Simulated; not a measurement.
# Generalised stacking fault on (112) of a Nb-Li solid solution (54 atoms): cost and accuracy of settings, part 2 of 3

One fixed geometry of generalised stacking fault on (112) of a Nb-Li solid solution (54 atoms) is solved on a ladder of settings. A setting counts as converged where the r.m.s. difference of forces stays under 1 % of the r.m.s. force.

Kohn-Sham DFT, PBE, PAW (set soft_2), plane waves.

The cell: 30 Nb and 24 Li. The cell is under 6 Å thick along one periodic direction. The host structure and its lattice constant were typed by rule, without a check against the phase diagram.

So far. Step 3 (Cutoff 250 eV): Forces differ from the reference by 20 meV/Å r.m.s., 4.1 % of their size, over a tolerance of 1 %; the energy by +195 meV/atom and the pressure by -0.18 GPa. The setting is coarser than the default on purpose.

## 4. Spin polarised

Spin is switched on, but no starting moments are typed.

Contents of input.yaml:

```yaml
crystal:
  lattice:
    - [8.82021, 0.0, 0.0]
    - [0.0, 4.80111, 0.0]
    - [2.45008, 0.0, 25.14732]
  atoms:
    [... the 54 atom lines of step 2 ...]
kpoints:
  mp_grid: { grid: [2, 4, 1] }
hamiltonian:
  xc: pbe
scf:
  occupations: { method: fermi_dirac, width: 0.1 }
  lower_state_search: "off"
output:
  forces: true
  stress: true
  populations: true
  dos:
    method: { smearing: { sigma: 0.08 } }
    de: 0.1
    projected: { site_lists: { Li: [Li], Nb: [Nb] } }
  eigenvalues: true
magnetization:
  spin_polarized: true
```

The run is started by

```sh
> dft run input.yaml --threads 4 --pin off --max-ram 8192MiB --backend cpu --events-out ev --progress --plain --runs-dir out
```

Numbers of over 12 decimals in the logs are rounded to 6 here.

The program printed:

```text
band count auto-derived: 330 (N_el = 462.0; filled up to band 231; 285 by the electrons, moments and atoms)
[...]
Crystal: 54 atoms, lattice volume = 1064.908 Å³
Basis set: ecut = 420 eV, 20741 PW (Γ), exchange–correlation on 120×72×360 points (8 copies of the dense FFT grid, shifted against one another)
Bands: 330, of which v1, the nominal top of the filled ones, is band 231 counted from 1 (230 counted from 0)
Symmetry: 1 space group operations
[...]
k-points: 6 of 8 (time reversal used)
[...]
SCF iter   1: F=—  HF=-141488.271626 eV  |F-HF|=—  |Δ(HF+E_count)|=         —  Δρ=3.96e-2 (↑3.96e-2 ↓3.96e-2)  dr2=1.93e2  dr2_m=0.00e0  M=0.000 μB ∫|m|=0.000 μB  β_m=0.30  ethr=3.10e-3  ⟨swp⟩=5.5  Hψ=7743  notcnv=0  defer=81
[...]
spin=Collinear: Kerker preconditioning applied to the charge; magnetization (m = ρ↑ − ρ↓) channel mixes plain (no charge-response kernel on spin).
SCF iter   2: F=—  HF=-141466.595371 eV  |F-HF|=—  |Δ(HF+E_count)|=    2.17e1  Δρ=2.57e-2 (↑2.57e-2 ↓2.57e-2)  dr2=7.68e1  dr2_m=0.00e0  M=0.000 μB ∫|m|=0.000 μB  β_m=0.53  ethr=3.10e-3  ⟨swp⟩=2.0  Hψ=3138  notcnv=0  defer=200
SCF iter   3: F=—  HF=-141453.611012 eV  |F-HF|=—  |Δ(HF+E_count)|=    1.30e1  Δρ=8.31e-3 (↑8.31e-3 ↓8.31e-3)  dr2=2.92e1  dr2_m=0.00e0  M=0.000 μB ∫|m|=0.000 μB  β_m=0.57  ethr=3.10e-3  ⟨swp⟩=4.0  Hψ=4934  notcnv=0  defer=184
[...]
SCF iter  45: F=—  HF=-141453.097164 eV  |F-HF|=—  |Δ(HF+E_count)|=   8.07e-6  Δρ=4.01e-6 (↑4.01e-6 ↓4.01e-6)  dr2=3.64e-6  dr2_m=0.00e0  M=0.000 μB ∫|m|=0.000 μB  β_m=0.45  ethr=2.03e-10  ⟨swp⟩=2.3  Hψ=3399  notcnv=0  defer=67
SCF iter  46: F=-141453.097164 eV  HF=-141453.097164 eV  |F-HF|=7.55e-8  |Δ(HF+E_count)|=   1.38e-7  Δρ=5.72e-7 (↑5.72e-7 ↓5.72e-7)  dr2=8.02e-8  dr2_m=0.00e0  M=0.000 μB ∫|m|=0.000 μB  ethr=2.16e-11  ⟨swp⟩=7.5  Hψ=7101  notcnv=0
SCF 1 converged in 46 iterations: F = -141453.097164 eV  dr2 = 8.02e-8
[...]
SCF converged after 46 iterations
Magnetization: 0.0000 μB (231.0000 up, 231.0000 down)
Absolute magnetization: 0.0000 μB (∫|ρ↑−ρ↓|)
[...]
Per-site moments (μB) at R_I (Å): [(0.0, 1.195435), (0.0, 1.204294), (0.0, 1.190933), (0.0, 1.190933), (0.0, 1.195435), (0.0, 1.207587), (0.0, 1.206681), (0.0, 1.203667), [...]
Free energy (F): -141453.097164 eV
[...]
Internal energy: -141450.966161 eV  (E = F + TS)
E sigma→0 (E₀):  -141452.031662 eV
Entropy (-TS):   -2.131002 eV (-39.463 meV/atom)
Fermi energy:    9.209169 eV
[...]
Σ components = -141453.097164   (vs F -141453.097164, Δ=0.00e0)
--- Forces (eV/Å), atoms counted from 1 ---
  atom   1  Nb    -0.50295391     0.03850954     0.30886173
  atom   2  Nb     0.54605873    -0.00798552     0.27615510
  atom   3  Li    -0.19834974    -0.06575980     0.09760907
  atom   4  Nb    -1.01979886     0.08332617    -0.23455138
[...]
atom  54  Li     0.12526212     0.00228194     0.13460984
  max |Σ_I F_I| component: 1.85e-5 eV/Å
--- Stress (GPa, compression-positive) ---
      -11.152892       0.032540       0.262553
        0.032540      -9.237121       0.037323
        0.262553       0.037323     -10.385561
  P = ⅓ Tr σ = -10.2585 GPa (-102.585 kbar)
--- Band table (eV; the first three rows and the last of 12) ---
[...]
--- Löwdin populations: 54 sites ---
  site symbol       q [e]    m [muB]
     0     Nb     13.0527     0.0000
     1     Nb     13.2275     0.0000
     2     Li      2.6103     0.0000
[...]
53     Li      2.6284     0.0000
  spilling = 0.008376 (of n_electrons = 462.000000)
```

Elapsed: 6.2 min, on 4 threads of Intel Xeon Platinum 8259CL at 2.50GHz (Skylake/Cascade Lake), shared host; peak memory 6.6 GiB.

The program notes that spin was on with no starting moments and the stability of the SCF solution was not settled.

Keys that differ from the reference: magnetization.spin_polarized = true and scf.lower_state_search = "off".

Forces differ from the reference by 0.015 meV/Å r.m.s., 0.0032 % of their size. It took 6.2 min and 46 cycles; the reference's time can't be set against it, since the two runs asked for unlike analyses. The run ended on the unpolarised solution; from a start without moments that doesn't show that none is preferred.

Numbers from this run:

```
free energy                             : -141453.0972 eV
free energy per atom                    : -2619.5018 eV/atom
SCF cycles                              : 46
pressure                                : -10.26 GPa
r.m.s. force component                  : 0.4759 eV/Å
longest force                           : 2.407 eV/Å
Fermi energy                            : 9.209 eV
levels partly filled by over 2 per cent : 290
spilling of the projection              : 0.008376
```

Length of the force by element:

```csv
element,coordination,atoms,mean length of the force (eV/Å),spread,least,most
Li,all,24,0.218,0.0903,0.0842,0.434
Nb,all,30,0.856,0.667,0.122,2.41
```

States in the cell by windows of 1 eV, zero at the Fermi level; the larger projections on atomic orbitals stand beside the total:

```csv
from (eV),to (eV),total up,total down,Nb d,Nb s,Li s
-14,-6,0.0,0.0,0.0,0.0,0.0
-6,-5,0.1,0.1,0.0,0.2,0.0
-5,-4,1.8,1.8,0.1,2.8,0.7
-4,-3,4.8,4.8,1.4,6.0,2.1
-3,-2,17.1,17.1,21.2,8.3,4.1
-2,-1,28.9,28.9,47.6,4.3,4.6
-1,0,34.5,34.5,59.0,3.3,3.7
0,1,27.3,27.3,43.5,2.9,3.0
1,2,21.2,21.2,34.4,1.9,1.6
```

The curve was stored every 0.10 eV, coarse against its broadening of 0.08 eV, so these counts are rough.

The stored curve holds about 174 of the 462 electrons; the rest, give or take the few that broadening carries across the Fermi level, lie in deeper levels below its range.

The levels nearest the highest filled one (over half full), pooled over k-points and spins:

```csv
level less the highest filled one (eV),occupation
-0.0048,0.522
-0.0048,0.522
-0.0025,0.517
-0.0025,0.517
0,0.51
0,0.51
0.0117,0.481
0.0117,0.481
0.0155,0.472
0.0155,0.472
0.0174,0.467
0.0174,0.467
```

## 5. Accuracy high

The program's preset is set to high. The cutoff stays at 420 eV, so this doesn't test the plane-wave basis.

input.yaml, as its differences from that of step 4:

```diff
@@ -13,3 +13,2 @@
   occupations: { method: fermi_dirac, width: 0.1 }
-  lower_state_search: "off"
 output:
@@ -23,3 +22,2 @@
   eigenvalues: true
-magnetization:
-  spin_polarized: true
+accuracy: high
```

The program printed:

```text
[...]
Crystal: 54 atoms, lattice volume = 1064.908 Å³
Basis set: ecut = 420 eV, 20741 PW (Γ), exchange–correlation on 144×80×384 points (8 copies of the dense FFT grid, shifted against one another)
Bands: 285, of which v1, the nominal top of the filled ones, is band 231 counted from 1 (230 counted from 0)
Symmetry: 1 space group operations
[...]
k-points: 6 of 8 (time reversal used)
[...]
SCF iter   1: F=—  HF=-141453.401449 eV  |F-HF|=—  |Δ(HF+E_count)|=         —  Δρ=1.02e-2  dr2=4.57e1  ethr=1.77e-3  ⟨swp⟩=9.7  Hψ=7637  notcnv=0
[...]
SCF iter  10: F=—  HF=-141453.097164 eV  |F-HF|=—  |Δ(HF+E_count)|=   2.94e-9  Δρ=3.33e-7  dr2=4.26e-9  ethr=1.07e-11  ⟨swp⟩=2.2  Hψ=2009  notcnv=0
SCF iter  11: F=-141453.097164 eV  HF=-141453.097164 eV  |F-HF|=1.75e-10  |Δ(HF+E_count)|=  3.78e-10  Δρ=1.29e-7  dr2=3.75e-10  ethr=1.00e-12  ⟨swp⟩=3.5  Hψ=4454  notcnv=0
SCF 1 converged in 11 iterations: F = -141453.097164 eV  dr2 = 3.75e-10
[...]
SCF converged after 11 iterations
Free energy (F): -141453.097164 eV
[...]
Internal energy: -141450.966158 eV  (E = F + TS)
E sigma→0 (E₀):  -141452.031661 eV
Entropy (-TS):   -2.131006 eV (-39.463 meV/atom)
Fermi energy:    9.209169 eV
[...]
Σ components = -141453.097164   (vs F -141453.097164, Δ=0.00e0)
--- Forces (eV/Å), atoms counted from 1 ---
  atom   1  Nb    -0.50295870     0.03850945     0.30888140
  atom   2  Nb     0.54606468    -0.00798563     0.27616960
  atom   3  Li    -0.19835033    -0.06576011     0.09757565
  atom   4  Nb    -1.01980675     0.08332639    -0.23453278
[...]
atom  54  Li     0.12526847     0.00228196     0.13460802
  max |Σ_I F_I| component: 4.91e-6 eV/Å
--- Stress (GPa, compression-positive) ---
      -11.152883       0.032540       0.262557
        0.032540      -9.237114       0.037322
        0.262557       0.037322     -10.385567
  P = ⅓ Tr σ = -10.2585 GPa (-102.585 kbar)
--- Band table (eV; the first three rows and the last of 6) ---
[...]
--- Löwdin populations: 54 sites ---
  site symbol       q [e]
     0     Nb     13.0527
     1     Nb     13.2275
     2     Li      2.6103
[...]
53     Li      2.6284
  spilling = 0.008376 (of n_electrons = 462.000000)
```

Elapsed: 68 s, on 4 threads; peak memory 4.7 GiB.

Forces differ from the reference by 0.007 meV/Å r.m.s., 0.0015 % of their size, well within a tolerance of 1 %.

## 6. Support functions medium

The cell is solved in localised support functions. The level medium gives here a grid of 36×24×108 points and a radius of 4.04 Å.

This step: Kohn-Sham DFT, PBE, PAW (set soft_2), localised support functions (medium).

input.yaml, the sections that differ from step 5:

```yaml
scf:
  occupations: { method: fermi_dirac, width: 0.1 }
  eigensolver: { kind: { support_functions: { accuracy: medium } } }
  mixing: { beta: 0.2 }
  max_iter: 150
output:
  forces: true
  stress: true
# crystal, kpoints, hamiltonian: as in step 5
# accuracy: removed
```

The program printed:

```text
Warning: scf.eigensolver.kind.support_functions: disabling space-group detection — the functions' gradient is summed over unrotated k-points, so no spatial operation reduces the k-mesh or symmetrises the density; time reversal is kept, so that k and −k are solved as one point where they differ and the mesh holds both, and exact exchange and, on two spinor components, a DFT+U term hold to it where the run has them: [...]
settings of this run that can trade accuracy for cost: scf.eigensolver.kind.support_functions [...]
[...]
Crystal: 54 atoms, lattice volume = 1064.908 Å³
Basis set: ecut = 420 eV, 20741 PW (Γ), exchange–correlation on 120×72×360 points (8 copies of the dense FFT grid, shifted against one another)
Bands: 278, of which v1, the nominal top of the filled ones, is band 231 counted from 1 (230 counted from 0)
Symmetry: 1 space group operations
k-points: 6 of 8 (time reversal used)
[...]
Eigensolver: Support functions (medium, 36×24×108 points, laid for a spacing of at most 0.246777 Å, radius 4.037190 Å, 2 species' potentials softened for the grid, 2 wholly corrected for its errors in the mean over positions, 2 with the egg-box correction, energy correction by stochastic trace)
[...]
SCF iter   1: F=—  HF=-141478.613602 eV  |F-HF|=—  |Δ(HF+E_count)|=         —  Δρ=7.64e-2  dr2=1.80e2  ethr=1.00e-1
[...]
SCF iter  17: F=—  HF=-141453.116124 eV  |F-HF|=—  |Δ(HF+E_count)|=   5.31e-4  Δρ=1.14e-5  dr2=1.33e-6  ethr=5.78e-10  κ⁻¹=5.1e-6(r=7)
SCF iter  18: F=-141453.116598 eV  HF=-141453.116598 eV  |F-HF|=1.28e-7  |Δ(HF+E_count)|=   4.74e-4  Δρ=6.15e-6  dr2=4.75e-7  ethr=2.88e-10
SCF 1 converged in 18 iterations: F = -141453.127794 eV  dr2 = 4.75e-7
[...]
SCF converged after 18 iterations
Stability not checked: this state was not tested for a lower state beside it, because the mixer in use, unlike msr1, does not test its closes by its own steps (another_mixer; see scf.mixing.algorithm and scf.lower_state_search)
Free energy (F): -141453.127794 eV
[...]
Internal energy: -141450.997707 eV  (E = F + TS)
E sigma→0 (E₀):  -141452.062751 eV
Entropy (-TS):   -2.130088 eV (-39.446 meV/atom)
Fermi energy:    9.209226 eV
[...]
Σ components = -141453.127794   (vs F -141453.127794, Δ=0.00e0)
--- Forces (eV/Å), atoms counted from 1 ---
  atom   1  Nb    -0.50393204     0.03843499     0.30896964
  atom   2  Nb     0.54522533    -0.00774403     0.27659862
  atom   3  Li    -0.20055783    -0.06575982     0.09705612
  atom   4  Nb    -1.01976047     0.08335815    -0.23404736
[...]
atom  54  Li     0.12788953     0.00219370     0.13334222
  max |Σ_I F_I| component: 1.56e-2 eV/Å
--- Stress (GPa, compression-positive) ---
      -11.114533       0.032470       0.266750
        0.032470      -9.238787       0.037305
        0.266752       0.037305     -10.376671
  P = ⅓ Tr σ = -10.2433 GPa (-102.433 kbar)
--- Band table (eV; the first three rows and the last of 6) ---
[...]
guard bands above this table: 14 of the run's 278 bands (output.publish_guard_bands: true publishes all)
[...]
```

Wall time 2.7 min (4 threads); peak memory 2.1 GiB; 10 min of CPU time.

The program notes that the band table was not solved further than the SCF left it and it switched symmetry off.

Keys that differ from the reference: support_functions.accuracy = "medium", scf.max_iter = 150 and scf.mixing.beta = 0.2.

Forces differ from the reference by 0.93 meV/Å r.m.s., 0.20 % of their size, well within a tolerance of 1 %; the energy by -0.57 meV/atom.

## 7. Functional BLYP

BLYP pairs Becke exchange with LYP correlation, a common choice for molecules and liquids; it tends to underbind solids.

This step: Kohn-Sham DFT, BLYP, PAW (set soft_2), plane waves.

input.yaml, the sections that differ from step 6:

```yaml
hamiltonian:
  xc: blyp
scf:
  occupations: { method: fermi_dirac, width: 0.1 }
output:
  forces: true
  stress: true
  populations: intrinsic
  dos:
    method: { smearing: { sigma: 0.08 } }
    de: 0.1
    projected: { site_lists: { Li: [Li], Nb: [Nb] } }
  eigenvalues: true
# crystal, kpoints: as in step 6
```

The program printed:

```text
[...]
Crystal: 54 atoms, lattice volume = 1064.908 Å³
Basis set: ecut = 420 eV, 20741 PW (Γ), exchange–correlation on 120×72×360 points (8 copies of the dense FFT grid, shifted against one another)
Bands: 285, of which v1, the nominal top of the filled ones, is band 231 counted from 1 (230 counted from 0)
Symmetry: 1 space group operations
[...]
k-points: 6 of 8 (time reversal used)
[...]
SCF iter   1: F=—  HF=-141852.735009 eV  |F-HF|=—  |Δ(HF+E_count)|=         —  Δρ=1.32e-2  dr2=3.20e1  ethr=1.77e-3  ⟨swp⟩=9.7  Hψ=7474  notcnv=0
[...]
SCF iter   9: F=—  HF=-141852.115095 eV  |F-HF|=—  |Δ(HF+E_count)|=   2.88e-7  Δρ=3.22e-6  dr2=2.64e-7  ethr=6.81e-10  ⟨swp⟩=2.0  Hψ=2270  notcnv=0
SCF iter  10: F=-141852.115095 eV  HF=-141852.115095 eV  |F-HF|=2.15e-8  |Δ(HF+E_count)|=   7.08e-8  Δρ=1.31e-6  dr2=4.76e-8  ethr=2.16e-11  ⟨swp⟩=10.2  Hψ=5871  notcnv=0
SCF 1 converged in 10 iterations: F = -141852.115095 eV  dr2 = 4.76e-8
[...]
SCF converged after 10 iterations
Free energy (F): -141852.115095 eV
[...]
Internal energy: -141849.984968 eV  (E = F + TS)
E sigma→0 (E₀):  -141851.050031 eV
Entropy (-TS):   -2.130127 eV (-39.447 meV/atom)
Fermi energy:    9.713002 eV
[...]
Σ components = -141852.115095   (vs F -141852.115095, Δ=0.00e0)
--- Forces (eV/Å), atoms counted from 1 ---
  atom   1  Nb    -0.57341120     0.03586498     0.35155499
  atom   2  Nb     0.54182776    -0.00818638     0.32517993
  atom   3  Li    -0.13182933    -0.06027133     0.09804281
  atom   4  Nb    -0.95881482     0.07871160    -0.20259453
[...]
atom  54  Li     0.08763254     0.00221218     0.14024307
  max |Σ_I F_I| component: 4.45e-5 eV/Å
--- Stress (GPa, compression-positive) ---
       -8.677121       0.031290       0.225237
        0.031290      -6.738776       0.037182
        0.225237       0.037182      -7.944680
  P = ⅓ Tr σ = -7.7869 GPa (-77.869 kbar)
--- Band table (eV; the first three rows and the last of 6) ---
[...]
--- intrinsic populations: 54 sites ---
  site symbol       q [e]
     0     Nb     13.1548
     1     Nb     13.4001
     2     Li      2.5981
[...]
53     Li      2.6190
  spilling = -0.000000 (of n_electrons = 462.000000)
```

The job ended after 64 s (4 threads; peak memory 4.5 GiB).

Forces differ from the reference by 78 meV/Å r.m.s., 16 % of their size; the pressure by +2.5 GPa.

## 8. Cutoff 300 eV

The basis is cut, and this run measures the price in accuracy. It goes from 420 to 300 eV.

This step: Kohn-Sham DFT, PBE, PAW (set soft_2), plane waves.

input.yaml, the sections that differ from step 7:

```yaml
hamiltonian:
  xc: pbe
output:
  forces: true
  stress: true
  populations: true
  dos:
    method: { smearing: { sigma: 0.1 } }
    de: 0.1
    projected: { site_lists: { Li: [Li], Nb: [Nb] } }
  eigenvalues: true
basis:
  ecutwfc: "300 eV"
# crystal, kpoints, scf: as in step 7
```

The program printed:

```text
[...]
Crystal: 54 atoms, lattice volume = 1064.908 Å³
Basis set: ecut = 300 eV, 12567 PW (Γ), exchange–correlation on 100×60×288 points (8 copies of the dense FFT grid, shifted against one another)
Bands: 285, of which v1, the nominal top of the filled ones, is band 231 counted from 1 (230 counted from 0)
Symmetry: 1 space group operations
[...]
k-points: 6 of 8 (time reversal used)
[...]
SCF iter   1: F=—  HF=-141452.355293 eV  |F-HF|=—  |Δ(HF+E_count)|=         —  Δρ=1.02e-2  dr2=4.54e1  ethr=1.77e-3  ⟨swp⟩=9.3  Hψ=7543  notcnv=0
[...]
SCF iter   9: F=-141452.059633 eV  HF=-141452.059633 eV  |F-HF|=3.80e-8  |Δ(HF+E_count)|=   2.92e-8  Δρ=1.11e-6  dr2=4.97e-8  ethr=2.16e-11  ⟨swp⟩=9.5  Hψ=5763  notcnv=0
SCF 1 converged in 9 iterations: F = -141452.059633 eV  dr2 = 4.97e-8
[...]
SCF converged after 9 iterations
Free energy (F): -141452.059633 eV
[...]
Internal energy: -141449.928731 eV  (E = F + TS)
E sigma→0 (E₀):  -141450.994182 eV
Entropy (-TS):   -2.130902 eV (-39.461 meV/atom)
Fermi energy:    9.210678 eV
[...]
--- Forces (eV/Å), atoms counted from 1 ---
  atom   1  Nb    -0.50081143     0.03773472     0.31089695
  atom   2  Nb     0.54761865    -0.00771047     0.27154282
  atom   3  Li    -0.19783151    -0.06539933     0.09769780
  atom   4  Nb    -1.02242437     0.08265619    -0.23144174
  atom   5  Nb     0.70774364    -0.03752640    -0.31833453
  atom   6  Li     0.12426060    -0.00392215    -0.09051451
  atom   7  Li    -0.12901513    -0.04065040     0.01070806
  atom   8  Li     0.34927829     0.00157768    -0.25977572
  atom   9  Nb     1.36662343     0.01868636    -1.38089042
  atom  10  Nb    -0.31451824    -0.00995373     0.10883092
  atom  11  Li    -0.24816513    -0.00445656     0.10255303
  atom  12  Li     0.02297719     0.01001851    -0.14902321
  atom  13  Nb    -2.05349653     0.01593587    -1.07971698
  atom  14  Nb     1.73918428    -0.01417313    -1.21793344
[...]
atom  53  Li    -0.20719720    -0.01256297     0.29531167
  atom  54  Li     0.12617366     0.00227191     0.13518626
  max |Σ_I F_I| component: 4.80e-5 eV/Å
--- Stress (GPa, compression-positive) ---
      -11.176053       0.033159       0.261159
        0.033159      -9.246216       0.038393
        0.261159       0.038393     -10.391772
  P = ⅓ Tr σ = -10.2713 GPa (-102.713 kbar)
--- Band table (eV; the first three rows and the last of 6) ---
[...]
--- Löwdin populations: 54 sites ---
  site symbol       q [e]
     0     Nb     13.0536
     1     Nb     13.2285
     2     Li      2.6098
[...]
53     Li      2.6279
  spilling = 0.008344 (of n_electrons = 462.000000)
```

Run time: 37 s. Hardware: 4 threads; peak memory 3 GiB; 2.3 min of CPU time.

Forces differ from the reference by 1.1 meV/Å r.m.s., 0.24 % of their size, well within a tolerance of 1 %; the energy by +19 meV/atom. The setting is coarser than the default on purpose.

(Part 2 of 3 ends here.)

[Logs are printed without paths, hosts, clocks, repeated set-up lines and the standing remarks that a program may print on its own settings, such as how far it seeks lower states.]

[Hosts, paths, dates, database ids (printed as entryN), source tags and the programs' standing remarks are cut or masked in the printed files.]
